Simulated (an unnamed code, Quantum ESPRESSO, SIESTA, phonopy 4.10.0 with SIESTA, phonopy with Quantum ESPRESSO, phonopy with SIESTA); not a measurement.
# SrBe (Pm-3m): what a setting does to phonons from forces, part 2 of 3

Wanted: convergence of finite-displacement phonons of SrBe (Pm-3m).

Quantum ESPRESSO 7.5; DFT LDA, plane waves, GBRV ultrasoft pseudopotentials (first level; the others are named where they enter).

So far, highest optical zone-centre mode (no LO-TO term) (cm⁻¹): step 5 (force constants by phonopy, Quantum ESPRESSO LDA (own cell)) 305; step 7 (from forces to phonons, smearing 0.1 eV) 517.

The structure was built from a prototype and need not be the compound's stable phase.

### Step 9. Forces on displaced atoms, smearing 0.02 eV

Level of this step: DFT LDA, numerical atomic orbitals (DZ), PseudoDojo norm-conserving pseudopotentials converted to PSML (SIESTA).

Input file forces.py:

```python
import os
import numpy as np
from ase.io import read, write
from ase.units import Rydberg
from ase.calculators.siesta import Siesta
from ase.calculators.siesta.parameters import Species
from glob import glob

def calculator(label):
    return Siesta(label='siesta', directory=label, command='mpirun -n 2 siesta < PREFIX.fdf > PREFIX.out', xc='PW92', basis_set='DZ',
                  energy_shift=0.02 * Rydberg, mesh_cutoff=800 * Rydberg, spin='non-polarized', pseudo_path=os.path.abspath('pseudo'), symlink_pseudos=True,
                  species=[Species(symbol=e, basis_set='DZ', pseudopotential=e + '.psml') for e in ['Sr', 'Be']],
                  fdf_arguments={'kgrid.MonkhorstPack': ['12 0 0 0.0', '0 12 0 0.0', '0 0 12 0.0'], 'SCF.DM.Tolerance': 1e-6, 'MaxSCFIterations': 200, 'SCF.MustConverge': True,
                                 'ElectronicTemperature': '0.02 eV', 'SCF.Mixer.Weight': 0.2, 'SCF.Mixer.History': 8, 'Diag.ParallelOverK': True, 'PAO.Polarization.NonPerturbative': True,
                                 'Grid.CellSampling': ['0.5 0.5 0.0', '0.5 0.0 0.5', '0.0 0.5 0.5']})

forces = []
for name in sorted(glob('POSCAR-*')):
    atoms = read(name, format='vasp')
    atoms.calc = calculator(name.replace('POSCAR', 'disp'))
    forces.append(atoms.get_forces())
    print(name, 'energy', round(atoms.get_potential_energy(), 6), 'eV  largest force', round(float(abs(forces[-1]).max()), 5), 'eV/A', flush=True)
np.save('forces.npy', np.array(forces))
```

Input file POSCAR:

```
Sr Be
 1.0000000000000000
     3.6470577999999998    0.0000000000000000    0.0000000000000000
     0.0000000000000000    3.6470577999999998    0.0000000000000000
     0.0000000000000000    0.0000000000000000    3.6470577999999998
 Sr  Be 
   1   1
Direct
  0.5000000000000000  0.5000000000000000  0.5000000000000000
  0.0000000000000000  0.0000000000000000  0.0000000000000000
```

Input file displace.py:

```python
import phonopy
from phonopy.interface.calculator import read_crystal_structure, write_supercells_with_displacements

cell, info = read_crystal_structure('POSCAR', interface_mode='vasp')
ph = phonopy.Phonopy(cell, supercell_matrix=[1, 1, 1], primitive_matrix='P')
ph.generate_displacements(distance=0.02)
write_supercells_with_displacements('vasp', ph.supercell, ph.supercells_with_displacements)
ph.save('phonopy_disp.yaml')
print(len(ph.supercells_with_displacements), 'displaced supercells of', len(ph.supercell), 'atoms')
```

Started as:

```console
python displace.py
python forces.py
```

What it wrote:

```text
POSCAR-001 energy -1297.115197 eV  largest force 0.16108 eV/A
POSCAR-002 energy -1297.115194 eV  largest force 0.16053 eV/A
```

The largest force component is 0.16 eV/Å.

### Step 10. From forces to phonons, smearing 0.02 eV

Input file phonons.py:

```python
import numpy as np
import phonopy

ph = phonopy.load('phonopy_disp.yaml', produce_fc=False, is_nac=False)
f = np.load('forces.npy')
ph.forces = f - f.mean(axis=1, keepdims=True)
ph.produce_force_constants()
ph.symmetrize_force_constants()
ph.run_qpoints([[0, 0, 0]])
print('THz', np.round(ph.qpoints.frequencies[0], 3))
ph.set_irreps([0, 0, 0], degeneracy_tolerance=0.05)
ph.show_irreps()
```

Started as:

```console
python phonons.py
```

What it wrote:

```text
THz [-0.    -0.     0.    15.497 15.497 15.497]

-------------------------------
  Irreducible representations
-------------------------------
q-point: [0. 0. 0.]
Point group: m-3m
Point group at q-point: m-3m

Original rotation matrices:

     1         2         3         4         5         6
 --------  --------  --------  --------  --------  --------
  1  0  0  -1  0  0   0 -1  0   0  1  0  -1  0  0   1  0  0
  0  1  0   0 -1  0   1  0  0  -1  0  0   0 -1  0   0  1  0
  0  0  1   0  0 -1   0  0  1   0  0 -1   0  0  1   0  0 -1

     7         8         9        10        11        12
 --------  --------  --------  --------  --------  --------
[...]
13        14        15        16        17        18
 --------  --------  --------  --------  --------  --------
[...]
37        38        39        40        41        42
[...]
43        44        45        46        47        48
[...]
Transformation matrix:

 1.000  0.000  0.000
 0.000  1.000  0.000
 0.000  0.000  1.000

[...]
C4        S4       C4^2       sgh       C2        sgd
[...]
C4^2       sgh       C2        sgd       C3        S6
[...]
C2        sgd       C3        S6        C4        S4
[...]
C3        S6        C2        sgd       C3        S6
[...]
C4        S4        C3        S6        C4        S4
[...]
C3        S6        C2        sgd       C3        S6
 --------  --------  --------  --------  --------  --------
[...]
C2        sgd       C3        S6        C4        S4
 --------  --------  --------  --------  --------  --------
[...]
0  0 -1   0  0  1   0  0 -1   0  0  1   0  0 -1   0  0  1
  0 -1  0   0  1  0  -1  0  0   1  0  0   0  1  0   0 -1  0

Character table:

  1 (  -0.000): T1u
    ( 3,   0.0) ( 3, 180.0) ( 1,   0.0) ( 1, 180.0) ( 1, 180.0) ( 1,   0.0)
    ( 1,   0.0) ( 1, 180.0) ( 1, 180.0) ( 1,   0.0) ( 1, 180.0) ( 1,   0.0)
    ( 1, 180.0) ( 1,   0.0) ( 1, 180.0) ( 1,   0.0) ( 0,   0.0) ( 0,   0.0)
[...]
4 (  15.497): T1u
[...]
( 0,   0.0) ( 0,   0.0) ( 1, 180.0) ( 1,   0.0) ( 0,   0.0) ( 0,   0.0)
    ( 1, 180.0) ( 1,   0.0) ( 0,   0.0) ( 0,   0.0) ( 1,   0.0) ( 1, 180.0)
```

The highest optical mode goes from 305 cm⁻¹ in the first run to 517 cm⁻¹ in the same cell.

### Step 11. Side by side: Quantum ESPRESSO LDA GBRV ultrasoft 45 (own cell) and SIESTA LDA DZ, width 0.02 eV

Optical modes, paired by symmetry label. Frequencies side by side, by row:

```
q (reciprocal lattice)  mode  Quantum ESPRESSO LDA GBRV ultrasoft 45 (own cell) (cm⁻¹)  SIESTA LDA DZ, width 0.02 eV (cm⁻¹)
                 0 0 0     4                                                     304.8                                516.9
                 0 0 0     5                                                     304.8                                516.9
                 0 0 0     6                                                     304.8                                516.9
```

The largest difference on the solved modes is 212.2 cm⁻¹, 70 % of the first level's highest frequency, on a mode that goes from 305 to 517 cm⁻¹.

### Step 12. Forces on displaced atoms, smearing 0.05 eV

forces.py, as its differences from that of step 9:

```diff
@@ -13,3 +13,3 @@
                   fdf_arguments={'kgrid.MonkhorstPack': ['12 0 0 0.0', '0 12 0 0.0', '0 0 12 0.0'], 'SCF.DM.Tolerance': 1e-6, 'MaxSCFIterations': 200, 'SCF.MustConverge': True,
-                                 'ElectronicTemperature': '0.02 eV', 'SCF.Mixer.Weight': 0.2, 'SCF.Mixer.History': 8, 'Diag.ParallelOverK': True, 'PAO.Polarization.NonPerturbative': True,
+                                 'ElectronicTemperature': '0.05 eV', 'SCF.Mixer.Weight': 0.2, 'SCF.Mixer.History': 8, 'Diag.ParallelOverK': True, 'PAO.Polarization.NonPerturbative': True,
                                  'Grid.CellSampling': ['0.5 0.5 0.0', '0.5 0.0 0.5', '0.0 0.5 0.5']})
```

POSCAR is that of step 9.

displace.py is that of step 9.

Started as:

```console
python displace.py
python forces.py
```

What it wrote:

```text
POSCAR-001 energy -1297.115067 eV  largest force 0.16108 eV/A
POSCAR-002 energy -1297.115064 eV  largest force 0.16053 eV/A
```

The largest force component is 0.16 eV/Å.

### Step 13. Force constants by phonopy, smearing 0.05 eV

phonons.py is that of step 10.

Started as:

```console
python phonons.py
```

What it wrote:

```text
THz [-0.     0.     0.    15.497 15.497 15.497]

-------------------------------
  Irreducible representations
-------------------------------
q-point: [0. 0. 0.]
Point group: m-3m
Point group at q-point: m-3m

Original rotation matrices:

     1         2         3         4         5         6
 --------  --------  --------  --------  --------  --------
  1  0  0  -1  0  0   0 -1  0   0  1  0  -1  0  0   1  0  0
  0  1  0   0 -1  0   1  0  0  -1  0  0   0 -1  0   0  1  0
  0  0  1   0  0 -1   0  0  1   0  0 -1   0  0  1   0  0 -1

     7         8         9        10        11        12
 --------  --------  --------  --------  --------  --------
[...]
13        14        15        16        17        18
 --------  --------  --------  --------  --------  --------
[...]
37        38        39        40        41        42
[...]
43        44        45        46        47        48
[...]
Transformation matrix:

 1.000  0.000  0.000
 0.000  1.000  0.000
 0.000  0.000  1.000

[...]
C4        S4       C4^2       sgh       C2        sgd
[...]
C4^2       sgh       C2        sgd       C3        S6
[...]
C2        sgd       C3        S6        C4        S4
[...]
C3        S6        C2        sgd       C3        S6
[...]
C4        S4        C3        S6        C4        S4
[...]
C3        S6        C2        sgd       C3        S6
 --------  --------  --------  --------  --------  --------
[...]
C2        sgd       C3        S6        C4        S4
 --------  --------  --------  --------  --------  --------
[...]
0  0 -1   0  0  1   0  0 -1   0  0  1   0  0 -1   0  0  1
  0 -1  0   0  1  0  -1  0  0   1  0  0   0  1  0   0 -1  0

Character table:

  1 (   0.000): T1u
    ( 3,   0.0) ( 3, 180.0) ( 1,   0.0) ( 1, 180.0) ( 1, 180.0) ( 1,   0.0)
    ( 1,   0.0) ( 1, 180.0) ( 1, 180.0) ( 1,   0.0) ( 1, 180.0) ( 1,   0.0)
    ( 1, 180.0) ( 1,   0.0) ( 1, 180.0) ( 1,   0.0) ( 0,   0.0) ( 0,   0.0)
[...]
4 (  15.497): T1u
[...]
( 0,   0.0) ( 0,   0.0) ( 1, 180.0) ( 1,   0.0) ( 0,   0.0) ( 0,   0.0)
    ( 1, 180.0) ( 1,   0.0) ( 0,   0.0) ( 0,   0.0) ( 1,   0.0) ( 1, 180.0)
```

The highest optical mode goes from 305 cm⁻¹ in the first run to 517 cm⁻¹ in the same cell.

### Step 14. Side by side: Quantum ESPRESSO LDA GBRV ultrasoft 45 (own cell) and SIESTA LDA DZ, width 0.05 eV

Optical modes, paired by symmetry label. Frequencies side by side, by row:

```
q (reciprocal lattice)  mode  Quantum ESPRESSO LDA GBRV ultrasoft 45 (own cell) (cm⁻¹)  SIESTA LDA DZ, width 0.05 eV (cm⁻¹)
                 0 0 0     4                                                     304.8                                516.9
                 0 0 0     5                                                     304.8                                516.9
                 0 0 0     6                                                     304.8                                516.9
```

The largest difference on the solved modes is 212.2 cm⁻¹, 70 % of the first level's highest frequency, on a mode that goes from 305 to 517 cm⁻¹.

### Step 15. Displaced cells, smearing 0.2 eV

forces.py, as its differences from that of step 12:

```diff
@@ -13,3 +13,3 @@
                   fdf_arguments={'kgrid.MonkhorstPack': ['12 0 0 0.0', '0 12 0 0.0', '0 0 12 0.0'], 'SCF.DM.Tolerance': 1e-6, 'MaxSCFIterations': 200, 'SCF.MustConverge': True,
-                                 'ElectronicTemperature': '0.05 eV', 'SCF.Mixer.Weight': 0.2, 'SCF.Mixer.History': 8, 'Diag.ParallelOverK': True, 'PAO.Polarization.NonPerturbative': True,
+                                 'ElectronicTemperature': '0.2 eV', 'SCF.Mixer.Weight': 0.2, 'SCF.Mixer.History': 8, 'Diag.ParallelOverK': True, 'PAO.Polarization.NonPerturbative': True,
                                  'Grid.CellSampling': ['0.5 0.5 0.0', '0.5 0.0 0.5', '0.0 0.5 0.5']})
```

POSCAR is that of step 12.

displace.py is that of step 12.

Started as:

```console
python displace.py
python forces.py
```

What it wrote:

```text
POSCAR-001 energy -1297.112248 eV  largest force 0.16108 eV/A
POSCAR-002 energy -1297.112244 eV  largest force 0.16053 eV/A
```

The largest force component is 0.16 eV/Å.

### Step 16. From forces to phonons, smearing 0.2 eV

phonons.py is that of step 13.

Started as:

```console
python phonons.py
```

What it wrote:

```text
THz [-0.     0.     0.    15.497 15.497 15.497]

-------------------------------
  Irreducible representations
-------------------------------
q-point: [0. 0. 0.]
Point group: m-3m
Point group at q-point: m-3m

Original rotation matrices:

     1         2         3         4         5         6
 --------  --------  --------  --------  --------  --------
  1  0  0  -1  0  0   0 -1  0   0  1  0  -1  0  0   1  0  0
  0  1  0   0 -1  0   1  0  0  -1  0  0   0 -1  0   0  1  0
  0  0  1   0  0 -1   0  0  1   0  0 -1   0  0  1   0  0 -1

     7         8         9        10        11        12
 --------  --------  --------  --------  --------  --------
[...]
13        14        15        16        17        18
 --------  --------  --------  --------  --------  --------
[...]
37        38        39        40        41        42
[...]
43        44        45        46        47        48
[...]
Transformation matrix:

 1.000  0.000  0.000
 0.000  1.000  0.000
 0.000  0.000  1.000

[...]
C4        S4       C4^2       sgh       C2        sgd
[...]
C4^2       sgh       C2        sgd       C3        S6
[...]
C2        sgd       C3        S6        C4        S4
[...]
C3        S6        C2        sgd       C3        S6
[...]
C4        S4        C3        S6        C4        S4
[...]
C3        S6        C2        sgd       C3        S6
 --------  --------  --------  --------  --------  --------
[...]
C2        sgd       C3        S6        C4        S4
 --------  --------  --------  --------  --------  --------
[...]
0  0 -1   0  0  1   0  0 -1   0  0  1   0  0 -1   0  0  1
  0 -1  0   0  1  0  -1  0  0   1  0  0   0  1  0   0 -1  0

Character table:

  1 (  -0.000): T1u
    ( 3,   0.0) ( 3, 180.0) ( 1,   0.0) ( 1, 180.0) ( 1, 180.0) ( 1,   0.0)
    ( 1,   0.0) ( 1, 180.0) ( 1, 180.0) ( 1,   0.0) ( 1, 180.0) ( 1,   0.0)
    ( 1, 180.0) ( 1,   0.0) ( 1, 180.0) ( 1,   0.0) ( 0,   0.0) ( 0,   0.0)
[...]
4 (  15.497): T1u
[...]
( 0,   0.0) ( 0,   0.0) ( 1, 180.0) ( 1,   0.0) ( 0,   0.0) ( 0,   0.0)
    ( 1, 180.0) ( 1,   0.0) ( 0,   0.0) ( 0,   0.0) ( 1,   0.0) ( 1, 180.0)
```

The highest optical mode goes from 305 cm⁻¹ in the first run to 517 cm⁻¹ in the same cell.

### Step 17. The two compared: Quantum ESPRESSO LDA GBRV ultrasoft 45 (own cell) and SIESTA LDA DZ, width 0.2 eV

Optical modes, paired by symmetry label. Frequencies side by side, by row:

```
q (reciprocal lattice)  mode  Quantum ESPRESSO LDA GBRV ultrasoft 45 (own cell) (cm⁻¹)  SIESTA LDA DZ, width 0.2 eV (cm⁻¹)
                 0 0 0     4                                                     304.8                               516.9
                 0 0 0     5                                                     304.8                               516.9
                 0 0 0     6                                                     304.8                               516.9
```

The largest difference on the solved modes is 212.2 cm⁻¹, 70 % of the first level's highest frequency, on a mode that goes from 305 to 517 cm⁻¹.

(Continued in part 3 of 3.)

[Host names and launcher messages were left out of these logs when they were recorded.]

[Logs are printed without paths, hosts, clocks, repeated set-up lines and the standing remarks that a program may print on its own settings, such as how far it seeks lower states.]

[Hosts, paths, dates, database ids (printed as entryN), source tags and the programs' standing remarks are cut or masked in the printed files.]
